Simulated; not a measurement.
Records of electronic-structure calculations.

**How settings change the result for random zinc-blende (Ga, In, Al)As solid solution (64 atoms)**

The cell holds 64 atoms: 10 In, 32 As, 11 Ga and 11 Al. Cell: a = 11.554 Å, b = 11.554 Å, c = 11.554 Å, α = 90.0°, β = 90.0°, γ = 90.0°. It derives from GaAs and InAs and AlAs. zinc-blende lattice (a = 5.777 A, the mean of the end members), 2 x 2 x 2 cells, metal sites filled at random with 11 Ga, 10 In, 11 Al; every coordinate displaced by a Gaussian of 0.07 A.

| Property | Result |
| --- | --- |
| method | Kohn-Sham DFT, PBE, PAW (set soft_2), plane waves (and 3 further levels or steps) |
| program | unnamed code |
| settings of one run | cutoff 420 eV, 1×1×1 k-mesh, Gaussian occupations, smearing width 0.025 eV, threads 8, repeats 1×1×1 |
| cost | 8 runs, 3.8 min in all on 8 threads of AMD EPYC 9R45, shared host (the runs of this entry) |
| notes | One k-point samples the zone, so gaps and level spacings can miss the band edges. At 64 atoms the run with support functions high takes roughly 15 times the time of plane waves (whose run also made extra analyses, so the like-for-like ratio is larger), in 22 SCF cycles against 8. The highest filled and lowest empty levels differ by 0.347 eV (at Γ alone); a semilocal functional tends to put such gaps too low. The geometry was built by rule, was displaced at random and isn’t relaxed at this level: its force components are 1.1 eV/Å r.m.s. The host structure and its lattice constant were typed by rule, without a check against the phase diagram. Only the Γ point is sampled in the main run, in a cell whose shortest periodic width is 12 Å. |
| free energy per atom | -4045.4457 eV/atom |
| density | 4.963 g/cm³ |
| pressure | 5.298 GPa |
| r.m.s. force component | 1.095 eV/Å |
| spacing of highest filled and lowest empty level | 0.3472 eV |
| wall time of the 8 DFT runs | 3.8 min |

Tightening the reference moves its forces by 0.021 % with a cutoff of 600 eV and 2.6 % with the k-mesh 2×2×2, so it isn't converged in k-sampling. Of the other numerical variants, scf.mixing.preconditioner = "none" (6.0e-4 %) and support functions high (0.025 %) stay within 1 % of the reference; cutoff 200 eV (11 %) lies over 1 %. Among the changes of functional, dispersion, potentials or spin set against this reference, functional BLYP moves the forces most, by 53 meV/Å r.m.s. (4.8 %).

[Hosts, paths, dates, database ids (printed as entryN), source tags and the programs' standing remarks are cut or masked in the printed files.]
